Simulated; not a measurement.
# The 2H-WSSe bilayer (2H stacking) under a gate, part 2 of 3

Wanted: Fermi level and gate voltage of the 2H-WSSe bilayer (2H stacking) as it is charged.

Plane-wave DFT, PBE-D3(BJ), built-in PAW.

So far. Step 2 (Relaxing the slab): The lattice constant a goes from 3.250 to 3.218 Å.

### 3. Gated layer, added electrons 0, start network

The slab is cut off from its images along the normal. A charged sheet stands for each gate, the layer takes the opposite charge, and a barrier ahead of the sheet keeps electrons from leaking to it. The uncharged case sets the zero; a dense mesh is needed because few carriers fill a small part of the zone.

The cell differs from the one that the last finished run ended in (c 51.560 → 49.801 Å).

Input file input.yaml:

```yaml
crystal:
  lattice:
    - [3.2182606269, 0.0, 0.0]
    - [-1.6091303135, 2.7870954589, 0.0]
    - [0.0, 0.0, 49.8011797116]
  atoms:
    - { symbol: Se, position: [0.3333333333, 0.6666666667, 0.4046088891] }
    - { symbol: W, position: [0.0, 0.0, 0.4391213621] }
    - { symbol: S, position: [0.3333333333, 0.6666666667, 0.470077741] }
    - { symbol: Se, position: [0.0, 0.0, 0.5299035754] }
    - { symbol: W, position: [0.3333333333, 0.6666666667, 0.5643994067] }
    - { symbol: S, position: [0.0, 0.0, 0.5953911109] }
  periodic: [true, true, false]
  symmetry: { detect: true }
kpoints:
  mp_grid: { grid: [54, 54, 1] }
  band_path:
    path: [[0, 0, 0], [0.5, 0, 0], [0.33333333, 0.33333333, 0], [0, 0, 0]]
    npoints: 16
hamiltonian:
  xc: pbe
  dispersion: d3bj
scf:
  occupations: { method: fermi_dirac, width: 0.02585 }
  convergence: { dr2_threshold: 1.0e-10 }
output:
  forces: true
  eigenvalues: true
  dos: { projected: true, e_range: [-3, 3], de: 0.01 }
  write_potential: true
  write_density: true
  volumetric_format: npy
  elf: true
external_charges:
  - { charge: 0, barrier: 10, axis: 3, height: 33.151, sigma: 0.25 }
```

Launch:

```
> dft run input.yaml --threads 4 --pin off --max-ram 16384MiB --backend cpu --events-out ev --progress --plain --runs-dir out
```

Numbers of over 12 decimals in the logs are rounded to 6 here.

What it wrote:

```text
[...]
Crystal: 6 atoms, lattice volume = 446.697 Å³
Basis set: ecut = 420 eV, 8879 PW (Γ), exchange–correlation on 48×48×720 points (8 copies of the dense FFT grid, shifted against one another)
Bands: 44, of which v1, the nominal top of the filled ones, is band 36 counted from 1 (35 counted from 0)
Symmetry: 6 space group operations
[...]
k-points: 271 of 2916 (time reversal used)
[...]
SCF iter   1: F=—  HF=-33518.265055 eV  |F-HF|=—  |Δ(HF+E_count)|=         —  Δρ=2.84e-3  dr2=1.25e-1  ethr=1.77e-3  ⟨swp⟩=17.1  Hψ=84097  notcnv=0  defer=43
[...]
SCF iter  15: F=-33518.270636 eV  HF=-33518.270636 eV  |F-HF|=0.00e0  |Δ(HF+E_count)|=  1.53e-10  Δρ=3.57e-8  dr2=4.71e-11  ethr=1.00e-12  ⟨swp⟩=9.4  Hψ=74769  notcnv=0
SCF 1 converged in 15 iterations: F = -33518.270636 eV  dr2 = 4.71e-11
[...]
NSCF: frozen V_eff on 49 k-points
WARN: The output density's exchange-correlation potential varies sharply where the density is thin. Do not read a vacuum level from v_tot or v_xc, or from such a field of the output density. On a cell that repeats whose density bears no net charge and no dipole along the vacuum's axis use v_es (v_loc + v_h of the components); under efield.dipole_correction with no amplitude use v_es + v_field, which holds any externa [...]
SCF converged after 15 iterations
Free energy (F): -33518.270636 eV
[...]
Internal energy: -33518.270636 eV  (E = F + TS)
E sigma→0 (E₀):  -33518.270636 eV
Fermi energy:    -4.483889 eV
[...]
--- Forces (eV/Å), atoms and charges each counted from 1 ---
  atom   1  Se     0.00000000    -0.00000000     0.00261982
  atom   2  W      0.00000000     0.00000000    -0.00161129
  atom   3  S     -0.00000000    -0.00000000    -0.00262164
  atom   4  Se    -0.00000000     0.00000000     0.00318049
  atom   5  W      0.00000000    -0.00000000    -0.00046899
  atom   6  S      0.00000000     0.00000000    -0.00533957
  external charge   1     0.00000000     0.00000000     0.00424345
  max |Σ_I F_I| component, the external charges' with the atoms': 2.29e-6 eV/Å
--- Band table (eV; the first three rows and the last of 271) ---
  k-point 0: bands = [... 32 lower, -6.2743, -6.2743, -5.6594, -4.9688, -2.7540, -2.7540, -2.4899, -2.4899, ... 4 higher]
  k-point 1: bands = [... 32 lower, -6.2828, -6.2795, -5.6573, -4.9751, -2.7597, -2.7468, -2.5151, -2.4935, ... 4 higher]
  k-point 2: bands = [... 32 lower, -6.3078, -6.2940, -5.6525, -4.9941, -2.7761, -2.7278, -2.5855, -2.5017, ... 4 higher]
  k-point 270: bands = [... 32 lower, -7.9597, -7.4309, -5.7229, -5.0739, -3.8862, -3.2353, -2.8118, -1.9285, ... 4 higher]
```

Run time: 5.2 min. Hardware: 4 threads of Arm Neoverse V1, shared host; peak memory 3.4 GiB; 21 min of CPU time.

Numbers from this step:

* gap on the k-mesh: 1.005 eV
* gap along the path: 1.008 eV
* smallest direct gap along the path: 1.188 eV
* gap, the smaller of path and mesh: 1.005 eV
* potential beyond the upper barrier and gate, less the barrier, from the Fermi level: 5.164 eV

Running mean over a fixed 2.6 Å (it still follows the layers) of the planar mean; beyond a gate it holds the 10 eV model barrier. Table of electron's electrostatic potential energy less the Fermi level by z:

```csv
z (Å),electron's electrostatic potential energy less the Fermi level (eV)
4,3.80
5,3.80
6,3.80
7,3.80
8,3.80
9,3.80
10,3.80
11,3.80
12,3.80
13,3.80
14,3.80
15,3.80
16,3.80
17,3.77
18,3.20
19,-0.195
20,-4.42
21,-10.5
22,-11.6
23,-9.56
24,-2.89
25,-0.735
26,-2.70
27,-8.81
28,-10.8
29,-10.3
30,-3.20
31,1.86
32,5.71
33,9.58
34,13.4
35,15.2
36,15.2
37,15.2
38,15.2
39,15.2
40,15.2
41,15.2
42,15.2
43,15.2
44,15.2
45,15.2
46,15.2
```

The density of states has structure finer than the step of the table below, so its rows give means over 0.2 eV, whole bins alone (the curve runs from -3 to 2.32 eV). Peaks (eV: height): -2.80: 12.4, -2.43: 10.2, -1.95: 7.72, 1.48: 8.07, 1.93: 9.26, 2.10: 10.4, 2.23: 8.98.

Density of states against energy, zero at the Fermi level of the run, which the smearing sets inside the gap; means over each step:

```csv
energy (eV),density of states (states/eV a cell)
-2.8,6.28
-2.6,5.07
-2.4,5.21
-2.2,3.73
-2.0,5.51
-1.8,4.23
-1.6,2.64
-1.4,3.46
-1.2,4.01
-1.0,1.83
-0.8,1.12
-0.6,0.611
-0.4,0.0351
-0.2,0
0.0,0
0.2,0
0.4,0
0.6,1.56
0.8,2.69
1.0,2.45
1.2,2.80
1.4,6.99
1.6,5.84
1.8,5.61
2.0,6.76
2.2,7.79
```

Projected DOS per atom over height of the atomic layer and energy from the Fermi level. Layers: Se W S Se W S from below.

Ten even steps from '0' (0.00 states/eV) to '9' (3.24 states/eV), each cell a mean:
```
141292
151271
172030
292140
161010
140000
140000
010000
000000
000000
000000
000000
000010
000030
000152
020131
031010
162321
021321
221423
321413
321212
```
Columns: height of the atomic layer (Å) from 20.1 to 29.7 (not evenly spaced); rows upwards: energy from the Fermi level (eV) from -2.98 to 2.32.

Electronic bands along the path, in eV, zero at the Fermi level of the run, which the smearing sets inside the gap:

```csv
point,band 33,band 34,band 35,band 36,band 37,band 38,band 39,band 40
Γ,-1.79,-1.79,-1.18,-0.48,1.73,1.73,1.99,1.99
halfway,-2.33,-2.13,-2.01,-1.43,0.81,1.31,1.51,1.97
M,-2.19,-2.18,-1.53,-1.51,1.53,1.79,2.17,2.48
halfway,-3.24,-2.77,-1.60,-0.94,1.20,1.84,2.10,2.25
K,-3.48,-2.95,-1.24,-0.59,0.60,1.25,1.67,2.56
halfway,-2.60,-2.01,-1.94,-1.29,0.52,1.22,1.40,1.86
Γ,-1.79,-1.79,-1.18,-0.48,1.73,1.73,1.99,1.99
```

ELF in the ca plane at fractional y = 0.667, with atoms of Se and S and W within 0.2 Å of it. It is the smooth field of the valence electrons, not physical close to the nuclei.

Ten even steps from '0' (0.00) to '9' (0.92), each cell a mean:
```
00000000000012234312321332100267777533357788
00000000000001233212321222100367777533357888
00000000001356777632224677630146776423235776
00000000014789877763237888982013443356633443
00000000136899733663247525995000122573563210
00000000136899733663247514995000122562563210
00000000025799877763247878983012343367643432
00000000001467777642225788741135665323335665
```
Columns run along c (16.0 Å, from fractional 0.29 to 0.62 of the cell), rows up along a (3.2 Å). Atoms in or near the plane, at fractional coordinates: Se at (0.40, 0.33), S at (0.47, 0.33), W at (0.56, 0.33).

Electrostatic potential energy in the ca plane at fractional y = 0.667, with atoms of Se and S and W within 0.2 Å of it. With pseudopotentials it is smooth inside the atoms' cores, unlike the true potential.

Ten even steps from '0' (-49 eV) to '9' (-1 eV), each cell a mean:
```
99999999999999999876567899999998668888888778
99999999999999999876567899999998668888888778
99999999999999877887678888999998888876678889
99999999999997555578887423699999998620147999
99999999999985576478985121389999997300016899
99999999999985677468985121289999997300006899
99999999999997555578887312599999998510037999
99999999999998766787778777899999888865578889
```
Columns run along c (16.0 Å, from fractional 0.29 to 0.62 of the cell; values clipped at the 3rd and 97th percentile), rows up along a (3.2 Å). Atoms in or near the plane, at fractional coordinates: Se at (0.40, 0.33), S at (0.47, 0.33), W at (0.56, 0.33).

Valence density in the ca plane at fractional y = 0.667, with atoms of Se and S and W within 0.2 Å of it. It is the smooth field of the valence electrons, not physical close to the nuclei.

Ten steps, logarithmic in the rise over the least value, from '0' (0 e/Å³) to '9' (25 e/Å³), each cell a mean:
```
00000000000000000001111232211100000122221111
00000000000000000001111232211100000122221111
00000000000000000012222222222211000112222222
00000000000000000135532111233332100011124554
00000000000000001258963211233232100001135666
00000000000000001259973211232233100001135666
00000000000000000236642111233332100011124554
00000000000000000112222222222211000112222332
```
Columns run along c (16.0 Å, from fractional 0.26 to 0.58 of the cell), rows up along a (3.2 Å). Atoms in or near the plane, at fractional coordinates: Se at (0.40, 0.33), S at (0.47, 0.33), W at (0.56, 0.33).

The gap, the smaller of path and mesh, is 1.005 eV.

### 4. Gated layer, added electrons 1×10¹³ per cm², start atoms

input.yaml, the sections that differ from step 3:

```yaml
total_charge: -0.00897
kpoints:
  mp_grid: { grid: [54, 54, 1] }
output:
  forces: true
  eigenvalues: true
  write_potential: true
  write_density: true
  volumetric_format: npy
external_charges:
  - { charge: 0, barrier: 10, axis: 3, height: 33.151, sigma: 0.25 }
  - { charge: 0.00897, axis: 3, height: 34.651, sigma: 0.5 }
# crystal, hamiltonian, scf: as in step 3
```

What it wrote:

```text
[...]
Crystal: 6 atoms, lattice volume = 446.697 Å³
Basis set: ecut = 420 eV, 8879 PW (Γ), exchange–correlation on 48×48×720 points (8 copies of the dense FFT grid, shifted against one another)
Bands: 44, of which v1, the nominal top of the filled ones, is band 36 counted from 1 (35 counted from 0)
Symmetry: 6 space group operations
[...]
k-points: 271 of 2916 (time reversal used)
[...]
SCF iter   1: F=—  HF=-33518.986972 eV  |F-HF|=—  |Δ(HF+E_count)|=         —  Δρ=2.01e-2  dr2=2.87e0  ethr=3.10e-3  ⟨swp⟩=19.0  Hψ=87267  notcnv=0
[...]
SCF iter  16: F=-33518.309300 eV  HF=-33518.309300 eV  |F-HF|=3.64e-11  |Δ(HF+E_count)|=  4.00e-10  Δρ=6.42e-8  dr2=5.09e-11  ethr=1.00e-12  ⟨swp⟩=25.2  Hψ=116877  notcnv=0
SCF 1 converged in 16 iterations: F = -33518.309300 eV  dr2 = 5.09e-11
[...]
SCF converged after 16 iterations
Free energy (F): -33518.309300 eV
[...]
Internal energy: -33518.308502 eV  (E = F + TS)
E sigma→0 (E₀):  -33518.308901 eV
Entropy (-TS):   -0.000798 eV (-0.133 meV/atom)
Fermi energy:    -3.591829 eV
[...]
--- Forces (eV/Å), atoms and charges each counted from 1 ---
  atom   1  Se     0.00000000    -0.00000000    -0.01152991
  atom   2  W      0.00000000     0.00000000     0.01275899
  atom   3  S     -0.00000000     0.00000000    -0.00241653
  atom   4  Se    -0.00000000     0.00000000    -0.00642586
  atom   5  W     -0.00000000    -0.00000000     0.01240864
  atom   6  S      0.00000000     0.00000000    -0.00873175
  external charge   1     0.00000000     0.00000000     0.00474889
  external charge   2     0.00000000     0.00000000    -0.00081137
  max |Σ_I F_I| component, the external charges' with the atoms': 1.10e-6 eV/Å
--- Band table (eV; the first three rows and the last of 271) ---
  k-point 0: bands = [... 32 lower, -5.9779, -5.9779, -5.3036, -4.6452, -2.3343, -2.3343, -2.0638, -2.0638, ... 4 higher]
  k-point 1: bands = [... 32 lower, -5.9864, -5.9817, -5.3018, -4.6518, -2.3399, -2.3272, -2.0889, -2.0672, ... 4 higher]
  k-point 2: bands = [... 32 lower, -6.0112, -5.9925, -5.2978, -4.6718, -2.3561, -2.3088, -2.1593, -2.0749, ... 4 higher]
  k-point 270: bands = [... 32 lower, -7.5745, -7.1367, -5.2990, -4.7758, -3.4607, -2.9403, -2.4146, -1.5850, ... 4 higher]
```

The job ended after 4.6 min (4 threads; peak memory 3.3 GiB; 18 min of CPU time).

This step gave:

| Property | Result |
| --- | --- |
| energy at zero smearing | -33518.3089 eV |
| potential beyond the upper barrier and gate, less the barrier, from the Fermi level | 3.837 eV |

Against the uncharged case this takes +1.33 V.

### 5. Gated layer, added electrons 3×10¹³ per cm², start atoms

input.yaml: that of step 4 with these lines changed.

```diff
@@ -14,3 +14,3 @@
   symmetry: { detect: true }
-total_charge: -0.00897
+total_charge: -0.026909
 kpoints:
@@ -31,2 +31,2 @@
   - { charge: 0, barrier: 10, axis: 3, height: 33.151, sigma: 0.25 }
-  - { charge: 0.00897, axis: 3, height: 34.651, sigma: 0.5 }
+  - { charge: 0.026909, axis: 3, height: 34.651, sigma: 0.5 }
```

What it wrote:

```text
[...]
Crystal: 6 atoms, lattice volume = 446.697 Å³
Basis set: ecut = 420 eV, 8879 PW (Γ), exchange–correlation on 48×48×720 points (8 copies of the dense FFT grid, shifted against one another)
Bands: 44, of which v1, the nominal top of the filled ones, is band 36 counted from 1 (35 counted from 0)
Symmetry: 6 space group operations
[...]
k-points: 271 of 2916 (time reversal used)
[...]
--- Band table (eV; the first three rows and the last of 271) ---
  k-point 0: bands = [... 32 lower, -5.3681, -5.3681, -4.6163, -3.9674, -1.5179, -1.5179, -1.2385, -1.2385, ... 4 higher]
  k-point 1: bands = [... 32 lower, -5.3765, -5.3700, -4.6149, -3.9743, -1.5235, -1.5112, -1.2631, -1.2413, ... 4 higher]
  k-point 2: bands = [... 32 lower, -5.4012, -5.3753, -4.6117, -3.9953, -1.5393, -1.4938, -1.3325, -1.2478, ... 4 higher]
  k-point 270: bands = [... 32 lower, -6.7967, -6.5302, -4.4779, -4.1607, -2.6342, -2.3329, -1.6507, -0.9313, ... 4 higher]
[key lines of the parts left out:]
SCF converged after 16 iterations
Free energy (F): -33518.364906 eV
Fermi energy:    -2.774060 eV
```

The job ended after 4.4 min (4 threads; peak memory 3.3 GiB).

Against the uncharged case this takes +2.99 V.

### 6. Gated layer, added electrons 6×10¹³ per cm², start atoms

input.yaml: that of step 5 with these lines changed.

```diff
@@ -14,3 +14,3 @@
   symmetry: { detect: true }
-total_charge: -0.026909
+total_charge: -0.053818
 kpoints:
@@ -31,2 +31,2 @@
   - { charge: 0, barrier: 10, axis: 3, height: 33.151, sigma: 0.25 }
-  - { charge: 0.026909, axis: 3, height: 34.651, sigma: 0.5 }
+  - { charge: 0.053818, axis: 3, height: 34.651, sigma: 0.5 }
```

What it wrote:

```text
[...]
Crystal: 6 atoms, lattice volume = 446.697 Å³
Basis set: ecut = 420 eV, 8879 PW (Γ), exchange–correlation on 48×48×720 points (8 copies of the dense FFT grid, shifted against one another)
Bands: 44, of which v1, the nominal top of the filled ones, is band 36 counted from 1 (35 counted from 0)
Symmetry: 6 space group operations
[...]
k-points: 271 of 2916 (time reversal used)
[...]
--- Band table (eV; the first three rows and the last of 271) ---
  k-point 0: bands = [... 32 lower, -4.4041, -4.4041, -3.6198, -2.9127, -0.3617, -0.3617, -0.2662, -0.2662, ... 4 higher]
  k-point 1: bands = [... 32 lower, -4.4124, -4.4051, -3.6188, -2.9196, -0.3671, -0.3555, -0.2763, -0.2590, ... 4 higher]
  k-point 2: bands = [... 32 lower, -4.4367, -4.4070, -3.6166, -2.9405, -0.3824, -0.3400, -0.3051, -0.2397, ... 4 higher]
  k-point 270: bands = [... 32 lower, -5.6618, -5.5740, -3.3310, -3.1786, -1.4675, -1.3721, -0.5703, 0.0894, ... 4 higher]
[key lines of the parts left out:]
SCF converged after 14 iterations
Free energy (F): -33518.398288 eV
Fermi energy:    -1.647891 eV
```

Elapsed: 4.1 min, on 4 threads; peak memory 3.3 GiB.

Against the uncharged case this takes +5.29 V.

### 7. Gated layer, added electrons 10×10¹³ per cm², start atoms

input.yaml: that of step 6 with these lines changed.

```diff
@@ -14,3 +14,3 @@
   symmetry: { detect: true }
-total_charge: -0.053818
+total_charge: -0.089696
 kpoints:
@@ -31,2 +31,2 @@
   - { charge: 0, barrier: 10, axis: 3, height: 33.151, sigma: 0.25 }
-  - { charge: 0.053818, axis: 3, height: 34.651, sigma: 0.5 }
+  - { charge: 0.089696, axis: 3, height: 34.651, sigma: 0.5 }
```

What it wrote:

```text
[...]
Crystal: 6 atoms, lattice volume = 446.697 Å³
Basis set: ecut = 420 eV, 8879 PW (Γ), exchange–correlation on 48×48×720 points (8 copies of the dense FFT grid, shifted against one another)
Bands: 44, of which v1, the nominal top of the filled ones, is band 36 counted from 1 (35 counted from 0)
Symmetry: 6 space group operations
[...]
k-points: 271 of 2916 (time reversal used)
[...]
--- Band table (eV; the first three rows and the last of 271) ---
  k-point 0: bands = [... 32 lower, -3.0446, -3.0446, -2.3248, -1.5223, 1.0142, 1.0142, 1.0833, 1.0833, ... 4 higher]
  k-point 1: bands = [... 32 lower, -3.0529, -3.0474, -2.3241, -1.5289, 1.0017, 1.0204, 1.0782, 1.0894, ... 4 higher]
  k-point 2: bands = [... 32 lower, -3.0771, -3.0533, -2.3225, -1.5491, 0.9662, 1.0364, 1.0636, 1.1054, ... 4 higher]
  k-point 270: bands = [... 32 lower, -4.2724, -4.2263, -1.9395, -1.8055, -0.0599, -0.0154, 0.7964, 1.4503, ... 4 higher]
[key lines of the parts left out:]
SCF converged after 14 iterations
Free energy (F): -33518.356481 eV
Fermi energy:    -0.244101 eV
```

The job ended after 4 min (4 threads; peak memory 3.3 GiB).

Against the uncharged case this takes +8.15 V.

### 8. Gated layer, added electrons -1×10¹³ per cm², start atoms

input.yaml: that of step 7 with these lines changed.

```diff
@@ -14,3 +14,3 @@
   symmetry: { detect: true }
-total_charge: -0.089696
+total_charge: 0.00897
 kpoints:
@@ -31,2 +31,2 @@
   - { charge: 0, barrier: 10, axis: 3, height: 33.151, sigma: 0.25 }
-  - { charge: 0.089696, axis: 3, height: 34.651, sigma: 0.5 }
+  - { charge: -0.00897, axis: 3, height: 34.651, sigma: 0.5 }
```

What it wrote:

```text
[...]
Crystal: 6 atoms, lattice volume = 446.697 Å³
Basis set: ecut = 420 eV, 8879 PW (Γ), exchange–correlation on 48×48×720 points (8 copies of the dense FFT grid, shifted against one another)
Bands: 44, of which v1, the nominal top of the filled ones, is band 36 counted from 1 (35 counted from 0)
Symmetry: 6 space group operations
[...]
k-points: 271 of 2916 (time reversal used)
[...]
--- Band table (eV; the first three rows and the last of 271) ---
  k-point 0: bands = [... 32 lower, -6.6224, -6.6224, -6.0156, -5.3174, -3.1320, -3.1320, -2.8682, -2.8682, ... 4 higher]
  k-point 1: bands = [... 32 lower, -6.6309, -6.6279, -6.0135, -5.3237, -3.1377, -3.1248, -2.8934, -2.8718, ... 4 higher]
  k-point 2: bands = [... 32 lower, -6.6560, -6.6435, -6.0086, -5.3424, -3.1541, -3.1058, -2.9637, -2.8801, ... 4 higher]
  k-point 270: bands = [... 32 lower, -8.3262, -7.7707, -6.1010, -5.4211, -4.2650, -3.5839, -3.1840, -2.3060, ... 4 higher]
[key lines of the parts left out:]
SCF converged after 20 iterations
Free energy (F): -33518.217143 eV
Fermi energy:    -5.324948 eV
```

The job ended after 5.1 min (4 threads; peak memory 3.4 GiB; 21 min of CPU time).

Against the uncharged case this takes -1.22 V.

### 9. Gated layer, added electrons -3×10¹³ per cm², start atoms

input.yaml: that of step 8 with these lines changed.

```diff
@@ -14,3 +14,3 @@
   symmetry: { detect: true }
-total_charge: 0.00897
+total_charge: 0.026909
 kpoints:
@@ -31,2 +31,2 @@
   - { charge: 0, barrier: 10, axis: 3, height: 33.151, sigma: 0.25 }
-  - { charge: -0.00897, axis: 3, height: 34.651, sigma: 0.5 }
+  - { charge: -0.026909, axis: 3, height: 34.651, sigma: 0.5 }
```

What it wrote:

```text
[...]
Crystal: 6 atoms, lattice volume = 446.697 Å³
Basis set: ecut = 420 eV, 8879 PW (Γ), exchange–correlation on 48×48×720 points (8 copies of the dense FFT grid, shifted against one another)
Bands: 44, of which v1, the nominal top of the filled ones, is band 36 counted from 1 (35 counted from 0)
Symmetry: 6 space group operations
[...]
k-points: 271 of 2916 (time reversal used)
[...]
--- Band table (eV; the first three rows and the last of 271) ---
  k-point 0: bands = [... 32 lower, -7.3306, -7.3306, -6.7315, -6.0205, -3.8824, -3.8824, -3.6189, -3.6189, ... 4 higher]
  k-point 1: bands = [... 32 lower, -7.3391, -7.3367, -6.7292, -6.0265, -3.8881, -3.8752, -3.6441, -3.6225, ... 4 higher]
  k-point 2: bands = [... 32 lower, -7.3643, -7.3537, -6.7243, -6.0448, -3.9045, -3.8560, -3.7144, -3.6308, ... 4 higher]
  k-point 270: bands = [... 32 lower, -9.0574, -8.4604, -6.8513, -6.1274, -5.0163, -4.2936, -3.9262, -3.0557, ... 4 higher]
[key lines of the parts left out:]
SCF converged after 18 iterations
Free energy (F): -33518.090907 eV
Fermi energy:    -6.079944 eV
```

It took 5.1 min on 4 threads; peak memory 3.4 GiB.

Against the uncharged case this takes -2.72 V.

[end of part 2 of 3]

[Logs are printed without paths, hosts, clocks, repeated set-up lines and the standing remarks that a program may print on its own settings, such as how far it seeks lower states.]

[Hosts, paths, dates, database ids (printed as entryN), source tags and the programs' standing remarks are cut or masked in the printed files.]

[Maps of the electrostatic potential energy from the program leave out the sawtooth potential of an applied field or a dipole correction, so their vacuum need not be flat; planar profiles and work functions include it.]

[The density of states shown here was stored with 400 of the rows of the run's finer table, so its peaks can read low, often by over a quarter, or be missed, and its means over a window can be off by a tenth or more.]
